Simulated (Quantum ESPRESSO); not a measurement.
# 1T-MnSe2, 1 layer: parallel layout and speed, part 3 of 4

Which layout of ranks, pools and threads suits 1T-MnSe2, 1 layer? The physics should not care; the clock does.

Quantum ESPRESSO 7.5; plane-wave DFT, PBE, GBRV ultrasoft pseudopotentials.

So far. Step 3 (SCF with pw.x: 4 ranks, 2 pools, 1 thread a rank): Counted from each run's own zero (the Fermi level), the vacuum level differs from the first run's by -0 meV. Step 4 (Self-consistent run: 4 ranks, 1 pool, 1 thread a rank): Counted from each run's own zero (the Fermi level), the vacuum level differs from the first run's by +1 meV.

## (5) SCF with pw.x: 2 ranks, 2 pools, 2 threads a rank

File c3.in:

```
&control
  prefix = 'c3'
  outdir = './out'
  pseudo_dir = './pseudo'
  calculation = 'scf'
  tprnfor = .true.
/
&system
  ibrav = 0
  nat = 3
  ntyp = 2
  ecutwfc = 40
  ecutrho = 200
  occupations = 'smearing'
  smearing = 'fd'
  degauss = 0.004
  assume_isolated = 'esm'
  esm_bc = 'bc1'
  nspin = 2
  starting_magnetization(2) = 0.67
/
&electrons
  conv_thr = 1e-07
  mixing_beta = 0.4
  electron_maxstep = 120
  mixing_mode = 'local-TF'
/
ATOMIC_SPECIES
  Se  78.9710  se_pbe_v1.uspp.F.UPF
  Mn  54.9380  mn_pbe_v1.5.uspp.F.UPF
CELL_PARAMETERS angstrom
  3.49000000000000 0.00000000000000 0.00000000000000
  -1.74500000000000 3.02242865920769 0.00000000000000
  0.00000000000000 0.00000000000000 19.86063466151598
ATOMIC_POSITIONS crystal
  Se  0.666666666667 0.333333333333 -0.072017705131
  Mn  0.000000000000 0.000000000000 0.000000000000
  Se  0.333333333333 0.666666666667 0.072017705131
K_POINTS automatic
  12 12 1 0 0 0
```

Command:

```
$ OMP_NUM_THREADS=2 mpirun -n 2 pw.x -nk 2 -in c3.in > c3.out
```

What it wrote:

```text
[banner, memory and clock lines left out]
Program PWSCF v.7.5 starts
[...]
Message from routine setup:
[...]
number of electrons       =        27.00
     number of Kohn-Sham states=           18
     kinetic-energy cutoff     =      40.0000  Ry
     charge density cutoff     =     200.0000  Ry
[...]
number of k points=    19  Fermi-Dirac smearing, width (Ry)=  0.0040
[...]
Dense  grid:    67543 G-vectors     FFT dimensions: (  30,  30, 180)
[...]
negative rho (up, down):  5.500E-04 1.255E-04
     Starting wfcs are   21 randomized atomic wfcs
[...]
negative rho (up, down):  9.197E-04 3.059E-04
[...]
estimated scf accuracy    <       1.65782392 Ry
     total magnetization       =     3.06 Bohr mag/cell
     absolute magnetization    =     4.95 Bohr mag/cell
[...]
negative rho (up, down):  1.167E-03 1.007E-03
[...]
estimated scf accuracy    <       0.43428649 Ry
     total magnetization       =     3.09 Bohr mag/cell
     absolute magnetization    =     4.95 Bohr mag/cell
[...]
negative rho (up, down):  1.060E-03 9.366E-04
[...]
estimated scf accuracy    <       0.06975754 Ry
     total magnetization       =     3.02 Bohr mag/cell
     absolute magnetization    =     4.30 Bohr mag/cell
[...]
negative rho (up, down):  9.936E-04 8.509E-04
[...]
estimated scf accuracy    <       0.06826059 Ry
     total magnetization       =     3.01 Bohr mag/cell
     absolute magnetization    =     4.13 Bohr mag/cell
[...]
negative rho (up, down):  5.984E-05 1.441E-06
[...]
estimated scf accuracy    <       0.06400913 Ry
     total magnetization       =     3.00 Bohr mag/cell
     absolute magnetization    =     4.09 Bohr mag/cell
[...]
negative rho (up, down):  7.824E-04 5.550E-04
[...]
estimated scf accuracy    <       0.23213085 Ry
     total magnetization       =     3.01 Bohr mag/cell
     absolute magnetization    =     3.55 Bohr mag/cell
[...]
negative rho (up, down):  6.345E-04 4.772E-04
[...]
estimated scf accuracy    <       0.05775105 Ry
     total magnetization       =     2.75 Bohr mag/cell
     absolute magnetization    =     3.60 Bohr mag/cell
[...]
negative rho (up, down):  3.951E-04 1.408E-04
[...]
estimated scf accuracy    <       0.04296295 Ry
     total magnetization       =     2.75 Bohr mag/cell
     absolute magnetization    =     3.57 Bohr mag/cell
[...]
negative rho (up, down):  3.407E-04 2.950E-05
[...]
estimated scf accuracy    <       0.01251847 Ry
     total magnetization       =     2.81 Bohr mag/cell
     absolute magnetization    =     3.50 Bohr mag/cell
[...]
negative rho (up, down):  5.473E-04 6.467E-05
[...]
estimated scf accuracy    <       0.00224746 Ry
     total magnetization       =     2.84 Bohr mag/cell
     absolute magnetization    =     3.39 Bohr mag/cell
[...]
negative rho (up, down):  5.783E-04 6.804E-05
[...]
estimated scf accuracy    <       0.00492412 Ry
     total magnetization       =     2.82 Bohr mag/cell
     absolute magnetization    =     3.34 Bohr mag/cell
[...]
negative rho (up, down):  1.304E-03 4.680E-04
[...]
estimated scf accuracy    <       0.00130972 Ry
     total magnetization       =     2.84 Bohr mag/cell
     absolute magnetization    =     3.33 Bohr mag/cell
[...]
negative rho (up, down):  1.415E-03 5.214E-04
[...]
estimated scf accuracy    <       0.00026839 Ry
     total magnetization       =     2.84 Bohr mag/cell
     absolute magnetization    =     3.31 Bohr mag/cell
[...]
negative rho (up, down):  1.491E-03 5.224E-04
[...]
estimated scf accuracy    <       0.00015143 Ry
     total magnetization       =     2.85 Bohr mag/cell
     absolute magnetization    =     3.31 Bohr mag/cell
[...]
negative rho (up, down):  1.827E-03 7.391E-04
[...]
estimated scf accuracy    <       0.00004254 Ry
     total magnetization       =     2.85 Bohr mag/cell
     absolute magnetization    =     3.32 Bohr mag/cell
[...]
negative rho (up, down):  2.001E-03 8.993E-04
[...]
estimated scf accuracy    <       0.00008737 Ry
     total magnetization       =     2.85 Bohr mag/cell
     absolute magnetization    =     3.33 Bohr mag/cell
[...]
negative rho (up, down):  2.095E-03 9.879E-04
[...]
estimated scf accuracy    <       0.00001023 Ry
     total magnetization       =     2.85 Bohr mag/cell
     absolute magnetization    =     3.33 Bohr mag/cell
[...]
negative rho (up, down):  2.067E-03 9.606E-04
[...]
estimated scf accuracy    <       0.00002193 Ry
     total magnetization       =     2.85 Bohr mag/cell
     absolute magnetization    =     3.33 Bohr mag/cell
[...]
negative rho (up, down):  2.053E-03 9.472E-04
[...]
estimated scf accuracy    <       0.00000826 Ry
     total magnetization       =     2.85 Bohr mag/cell
     absolute magnetization    =     3.33 Bohr mag/cell
[...]
negative rho (up, down):  2.055E-03 9.481E-04
[...]
estimated scf accuracy    <       0.00000464 Ry
     total magnetization       =     2.85 Bohr mag/cell
     absolute magnetization    =     3.33 Bohr mag/cell
[...]
negative rho (up, down):  2.070E-03 9.623E-04
[...]
estimated scf accuracy    <       0.00000440 Ry
     total magnetization       =     2.85 Bohr mag/cell
     absolute magnetization    =     3.33 Bohr mag/cell
[...]
negative rho (up, down):  2.083E-03 9.770E-04
[...]
estimated scf accuracy    <       0.00000283 Ry
     total magnetization       =     2.85 Bohr mag/cell
     absolute magnetization    =     3.33 Bohr mag/cell
[...]
negative rho (up, down):  2.086E-03 9.804E-04
[...]
estimated scf accuracy    <       0.00000063 Ry
     total magnetization       =     2.85 Bohr mag/cell
     absolute magnetization    =     3.33 Bohr mag/cell
[...]
negative rho (up, down):  2.095E-03 9.888E-04
[...]
the Fermi energy is    -5.0943 ev
!    total energy              =    -298.51863906 Ry
     estimated scf accuracy    <       0.00000003 Ry
     smearing contrib. (-TS)   =      -0.00074672 Ry
     internal energy E=F+TS    =    -298.51789234 Ry
[...]
one-electron contribution =     431.05808308 Ry
     hartree contribution      =    -219.04273345 Ry
     xc contribution           =     -85.95473977 Ry
     ewald contribution        =    -424.57850220 Ry
     total magnetization       =     2.85 Bohr mag/cell
     absolute magnetization    =     3.33 Bohr mag/cell
     convergence has been achieved in  24 iterations
     negative rho (up, down):  2.095E-03 9.888E-04
[...]
Total force =     0.000621     Total SCF correction =     0.000005
[...]
```

The job ended after 4.4 min (2 MPI ranks of Arm Neoverse V2, shared host; peak memory 0.48 GiB; 11 min of CPU time).

Numbers from this step:

```
Fermi energy                                                   : -5.094 eV
site moments                                                   : -0.0754, 2.869, -0.0754 μB
vacuum line at the lower end of the cell, over the Fermi level : 5.094 eV
vacuum line at the upper end of the cell, over the Fermi level : 5.094 eV
```

The program's own clock; routines nest. Time by routine:

```
  routine  wall time (s)  calls
    PWSCF          265.2      1
electrons          260.6      1
     fftw          211.6  56898
  c_bands          211.3     24
  cegterg          194.9    456
    h_psi          189.6   2822
 vloc_psi          185.7   2822
 sum_band          39.29     24
     newd           4.62     25
 init_run            3.9      1
  mix_rho           3.83     24
  wfcinit           3.29      1
   calbec           2.51   3354
     ffts           2.07   2927
```

Counted from each run's own zero (the Fermi level), the vacuum level differs from the first run's by +2 meV.

## (6) Ground state: 2 ranks, 1 pool, 2 threads a rank

c4.in, as its differences from the input of step 5:

```diff
@@ -1,3 +1,3 @@
 &control
-  prefix = 'c3'
+  prefix = 'c4'
   outdir = './out'
```

Command:

```
$ OMP_NUM_THREADS=2 mpirun -n 2 pw.x -nk 1 -in c4.in > c4.out
```

What it wrote:

```text
[banner, memory and clock lines left out]
Program PWSCF v.7.5 starts
[...]
Message from routine setup:
[...]
number of electrons       =        27.00
     number of Kohn-Sham states=           18
     kinetic-energy cutoff     =      40.0000  Ry
     charge density cutoff     =     200.0000  Ry
[...]
number of k points=    19  Fermi-Dirac smearing, width (Ry)=  0.0040
[...]
Dense  grid:    67543 G-vectors     FFT dimensions: (  30,  30, 180)
[...]
negative rho (up, down):  5.500E-04 1.255E-04
     Starting wfcs are   21 randomized atomic wfcs
[...]
negative rho (up, down):  9.057E-04 2.779E-04
[...]
estimated scf accuracy    <       1.65790156 Ry
     total magnetization       =     3.06 Bohr mag/cell
     absolute magnetization    =     4.95 Bohr mag/cell
[...]
negative rho (up, down):  1.102E-03 8.777E-04
[...]
estimated scf accuracy    <       0.43444881 Ry
     total magnetization       =     3.09 Bohr mag/cell
     absolute magnetization    =     4.95 Bohr mag/cell
[...]
negative rho (up, down):  9.960E-04 8.469E-04
[...]
estimated scf accuracy    <       0.06907495 Ry
     total magnetization       =     3.02 Bohr mag/cell
     absolute magnetization    =     4.30 Bohr mag/cell
[...]
negative rho (up, down):  9.579E-04 8.100E-04
[...]
estimated scf accuracy    <       0.06732675 Ry
     total magnetization       =     3.01 Bohr mag/cell
     absolute magnetization    =     4.12 Bohr mag/cell
[...]
negative rho (up, down):  2.205E-04 3.277E-05
[...]
estimated scf accuracy    <       0.06316788 Ry
     total magnetization       =     2.99 Bohr mag/cell
     absolute magnetization    =     4.08 Bohr mag/cell
[...]
negative rho (up, down):  8.267E-04 5.736E-04
[...]
estimated scf accuracy    <       0.22833079 Ry
     total magnetization       =     3.00 Bohr mag/cell
     absolute magnetization    =     3.57 Bohr mag/cell
[...]
negative rho (up, down):  6.812E-04 5.123E-04
[...]
estimated scf accuracy    <       0.06143140 Ry
     total magnetization       =     2.74 Bohr mag/cell
     absolute magnetization    =     3.61 Bohr mag/cell
[...]
negative rho (up, down):  4.530E-04 1.852E-04
[...]
estimated scf accuracy    <       0.04829165 Ry
     total magnetization       =     2.74 Bohr mag/cell
     absolute magnetization    =     3.58 Bohr mag/cell
[...]
negative rho (up, down):  3.581E-04 3.752E-05
[...]
estimated scf accuracy    <       0.01226982 Ry
     total magnetization       =     2.81 Bohr mag/cell
     absolute magnetization    =     3.52 Bohr mag/cell
[...]
negative rho (up, down):  5.859E-04 7.184E-05
[...]
estimated scf accuracy    <       0.00069935 Ry
     total magnetization       =     2.84 Bohr mag/cell
     absolute magnetization    =     3.40 Bohr mag/cell
[...]
negative rho (up, down):  5.814E-04 6.580E-05
[...]
estimated scf accuracy    <       0.00568687 Ry
     total magnetization       =     2.82 Bohr mag/cell
     absolute magnetization    =     3.33 Bohr mag/cell
[...]
negative rho (up, down):  1.147E-03 3.515E-04
[...]
estimated scf accuracy    <       0.00222089 Ry
     total magnetization       =     2.84 Bohr mag/cell
     absolute magnetization    =     3.31 Bohr mag/cell
[...]
negative rho (up, down):  1.341E-03 4.842E-04
[...]
estimated scf accuracy    <       0.00104374 Ry
     total magnetization       =     2.83 Bohr mag/cell
     absolute magnetization    =     3.29 Bohr mag/cell
[...]
negative rho (up, down):  1.450E-03 5.290E-04
[...]
estimated scf accuracy    <       0.00034452 Ry
     total magnetization       =     2.84 Bohr mag/cell
     absolute magnetization    =     3.30 Bohr mag/cell
[...]
negative rho (up, down):  1.702E-03 6.655E-04
[...]
estimated scf accuracy    <       0.00014232 Ry
     total magnetization       =     2.85 Bohr mag/cell
     absolute magnetization    =     3.31 Bohr mag/cell
[...]
negative rho (up, down):  2.016E-03 9.167E-04
[...]
estimated scf accuracy    <       0.00003111 Ry
     total magnetization       =     2.85 Bohr mag/cell
     absolute magnetization    =     3.33 Bohr mag/cell
[...]
negative rho (up, down):  2.012E-03 9.079E-04
[...]
estimated scf accuracy    <       0.00003953 Ry
     total magnetization       =     2.85 Bohr mag/cell
     absolute magnetization    =     3.33 Bohr mag/cell
[...]
negative rho (up, down):  2.077E-03 9.705E-04
[...]
estimated scf accuracy    <       0.00000150 Ry
     total magnetization       =     2.85 Bohr mag/cell
     absolute magnetization    =     3.33 Bohr mag/cell
[...]
negative rho (up, down):  2.086E-03 9.794E-04
[...]
estimated scf accuracy    <       0.00000035 Ry
     total magnetization       =     2.85 Bohr mag/cell
     absolute magnetization    =     3.33 Bohr mag/cell
[...]
negative rho (up, down):  2.096E-03 9.890E-04
[...]
the Fermi energy is    -5.0931 ev
!    total energy              =    -298.51863904 Ry
     estimated scf accuracy    <       0.00000006 Ry
     smearing contrib. (-TS)   =      -0.00074641 Ry
     internal energy E=F+TS    =    -298.51789262 Ry
[...]
one-electron contribution =     431.06683485 Ry
     hartree contribution      =    -219.05175116 Ry
     xc contribution           =     -85.95447412 Ry
     ewald contribution        =    -424.57850220 Ry
     total magnetization       =     2.85 Bohr mag/cell
     absolute magnetization    =     3.33 Bohr mag/cell
     convergence has been achieved in  20 iterations
     negative rho (up, down):  2.096E-03 9.890E-04
[...]
Total force =     0.000968     Total SCF correction =     0.000498
[...]
```

Elapsed: 68 s, on 2 MPI ranks; peak memory 0.43 GiB; 3.5 min of CPU time.

Numbers from this step:

* Fermi energy: -5.093 eV
* site moments: -0.0753, 2.869, -0.0753 μB
* vacuum line at the lower end of the cell, over the Fermi level: 5.093 eV
* vacuum line at the upper end of the cell, over the Fermi level: 5.093 eV

The program's own clock; routines nest. Time by routine:

```
     routine  wall time (s)   calls
       PWSCF          67.01       1
   electrons          65.15       1
     c_bands          47.18      20
     cegterg          44.85     760
       h_psi          36.38    5270
        fftw          32.55  103228
    vloc_psi           32.5    5270
    sum_band           11.7      20
        newd           3.75      21
      calbec           2.46    6182
h_psi:calbec            1.9    5270
     mix_rho           1.89      20
  add_vuspsi           1.82    5270
       s_psi           1.66    5270
```

Counted from each run's own zero (the Fermi level), the vacuum level differs from the first run's by +1 meV.

## (7) SCF with pw.x: 1 rank, 1 pool, 4 threads a rank

c5.in, as its differences from the input of step 6:

```diff
@@ -1,3 +1,3 @@
 &control
-  prefix = 'c4'
+  prefix = 'c5'
   outdir = './out'
```

Command:

```
$ OMP_NUM_THREADS=4 pw.x -nk 1 -in c5.in > c5.out
```

What it wrote:

```text
[banner, memory and clock lines left out]
Program PWSCF v.7.5 starts
[...]
Message from routine setup:
[...]
number of electrons       =        27.00
     number of Kohn-Sham states=           18
     kinetic-energy cutoff     =      40.0000  Ry
     charge density cutoff     =     200.0000  Ry
[...]
number of k points=    19  Fermi-Dirac smearing, width (Ry)=  0.0040
[...]
Dense  grid:    67543 G-vectors     FFT dimensions: (  30,  30, 180)
[...]
negative rho (up, down):  5.500E-04 1.255E-04
     Starting wfcs are   21 randomized atomic wfcs
[...]
negative rho (up, down):  9.133E-04 2.864E-04
[...]
estimated scf accuracy    <       1.65744412 Ry
     total magnetization       =     3.06 Bohr mag/cell
     absolute magnetization    =     4.95 Bohr mag/cell
[...]
negative rho (up, down):  1.149E-03 9.478E-04
[...]
estimated scf accuracy    <       0.43419457 Ry
     total magnetization       =     3.09 Bohr mag/cell
     absolute magnetization    =     4.95 Bohr mag/cell
[...]
negative rho (up, down):  1.014E-03 8.634E-04
[...]
estimated scf accuracy    <       0.06923266 Ry
     total magnetization       =     3.02 Bohr mag/cell
     absolute magnetization    =     4.30 Bohr mag/cell
[...]
negative rho (up, down):  9.399E-04 7.793E-04
[...]
estimated scf accuracy    <       0.06657922 Ry
     total magnetization       =     3.01 Bohr mag/cell
     absolute magnetization    =     4.12 Bohr mag/cell
[...]
negative rho (up, down):  5.360E-05 1.231E-06
[...]
estimated scf accuracy    <       0.06176595 Ry
     total magnetization       =     2.99 Bohr mag/cell
     absolute magnetization    =     4.08 Bohr mag/cell
[...]
negative rho (up, down):  7.416E-04 5.070E-04
[...]
estimated scf accuracy    <       0.22242013 Ry
     total magnetization       =     3.00 Bohr mag/cell
     absolute magnetization    =     3.52 Bohr mag/cell
[...]
negative rho (up, down):  6.122E-04 4.467E-04
[...]
estimated scf accuracy    <       0.05443484 Ry
     total magnetization       =     2.75 Bohr mag/cell
     absolute magnetization    =     3.59 Bohr mag/cell
[...]
negative rho (up, down):  4.130E-04 1.543E-04
[...]
estimated scf accuracy    <       0.04109598 Ry
     total magnetization       =     2.75 Bohr mag/cell
     absolute magnetization    =     3.56 Bohr mag/cell
[...]
negative rho (up, down):  3.453E-04 3.279E-05
[...]
estimated scf accuracy    <       0.01250612 Ry
     total magnetization       =     2.81 Bohr mag/cell
     absolute magnetization    =     3.50 Bohr mag/cell
[...]
negative rho (up, down):  5.533E-04 6.501E-05
[...]
estimated scf accuracy    <       0.00148231 Ry
     total magnetization       =     2.84 Bohr mag/cell
     absolute magnetization    =     3.39 Bohr mag/cell
[...]
negative rho (up, down):  5.885E-04 6.983E-05
[...]
estimated scf accuracy    <       0.00461518 Ry
     total magnetization       =     2.82 Bohr mag/cell
     absolute magnetization    =     3.33 Bohr mag/cell
[...]
negative rho (up, down):  1.318E-03 4.880E-04
[...]
estimated scf accuracy    <       0.00151217 Ry
     total magnetization       =     2.84 Bohr mag/cell
     absolute magnetization    =     3.32 Bohr mag/cell
[...]
negative rho (up, down):  1.354E-03 4.713E-04
[...]
estimated scf accuracy    <       0.00037184 Ry
     total magnetization       =     2.84 Bohr mag/cell
     absolute magnetization    =     3.30 Bohr mag/cell
[...]
negative rho (up, down):  1.490E-03 5.103E-04
[...]
estimated scf accuracy    <       0.00013830 Ry
     total magnetization       =     2.84 Bohr mag/cell
     absolute magnetization    =     3.31 Bohr mag/cell
[...]
negative rho (up, down):  1.936E-03 8.515E-04
[...]
estimated scf accuracy    <       0.00004251 Ry
     total magnetization       =     2.85 Bohr mag/cell
     absolute magnetization    =     3.32 Bohr mag/cell
[...]
negative rho (up, down):  2.079E-03 9.778E-04
[...]
estimated scf accuracy    <       0.00000294 Ry
     total magnetization       =     2.85 Bohr mag/cell
     absolute magnetization    =     3.33 Bohr mag/cell
[...]
negative rho (up, down):  2.056E-03 9.574E-04
[...]
estimated scf accuracy    <       0.00001412 Ry
     total magnetization       =     2.85 Bohr mag/cell
     absolute magnetization    =     3.33 Bohr mag/cell
[...]
negative rho (up, down):  2.061E-03 9.571E-04
[...]
estimated scf accuracy    <       0.00000830 Ry
     total magnetization       =     2.85 Bohr mag/cell
     absolute magnetization    =     3.33 Bohr mag/cell
[...]
negative rho (up, down):  2.077E-03 9.704E-04
[...]
estimated scf accuracy    <       0.00000032 Ry
     total magnetization       =     2.85 Bohr mag/cell
     absolute magnetization    =     3.33 Bohr mag/cell
[...]
negative rho (up, down):  2.093E-03 9.870E-04
[...]
estimated scf accuracy    <       0.00000014 Ry
     total magnetization       =     2.85 Bohr mag/cell
     absolute magnetization    =     3.33 Bohr mag/cell
[...]
negative rho (up, down):  2.095E-03 9.888E-04
[...]
the Fermi energy is    -5.0920 ev
!    total energy              =    -298.51863910 Ry
     estimated scf accuracy    <       0.00000004 Ry
     smearing contrib. (-TS)   =      -0.00074618 Ry
     internal energy E=F+TS    =    -298.51789291 Ry
[...]
one-electron contribution =     431.06471557 Ry
     hartree contribution      =    -219.04950710 Ry
     xc contribution           =     -85.95459918 Ry
     ewald contribution        =    -424.57850220 Ry
     total magnetization       =     2.85 Bohr mag/cell
     absolute magnetization    =     3.33 Bohr mag/cell
     convergence has been achieved in  21 iterations
     negative rho (up, down):  2.095E-03 9.888E-04
[...]
Total force =     0.000720     Total SCF correction =     0.000495
[...]
```

The job ended after 12 min (1 MPI rank; peak memory 0.38 GiB).

Read from the output:

- Fermi energy: -5.092 eV
- vacuum line at the lower end of the cell, over the Fermi level: 5.092 eV
- vacuum line at the upper end of the cell, over the Fermi level: 5.092 eV

The program's own clock; routines nest. Time by routine:

```
   routine  wall time (s)   calls
     PWSCF            721       1
 electrons            709       1
      fftw            665  107850
   c_bands          596.5      21
   cegterg          591.8     798
     h_psi          590.9    5706
  vloc_psi          586.2    5706
  sum_band          102.1      21
  init_run          11.12       1
   wfcinit          10.33       1
      newd           7.23      22
    calbec           2.91    6656
 init_us_2           2.39    1672
add_vuspsi           2.25    5706
```

Counted from each run's own zero (the Fermi level), the vacuum level differs from the first run's by -1 meV.

[end of part 3 of 4]

[Logs are printed without paths, hosts, clocks, repeated set-up lines and the standing remarks that a program may print on its own settings, such as how far it seeks lower states.]

[Hosts, paths, dates, database ids (printed as entryN), source tags and the programs' standing remarks are cut or masked in the printed files.]

[Maps of the electrostatic potential energy from the unnamed code leave out the sawtooth potential of an applied field or a dipole correction, so their vacuum need not be flat; planar profiles and work functions include it.]
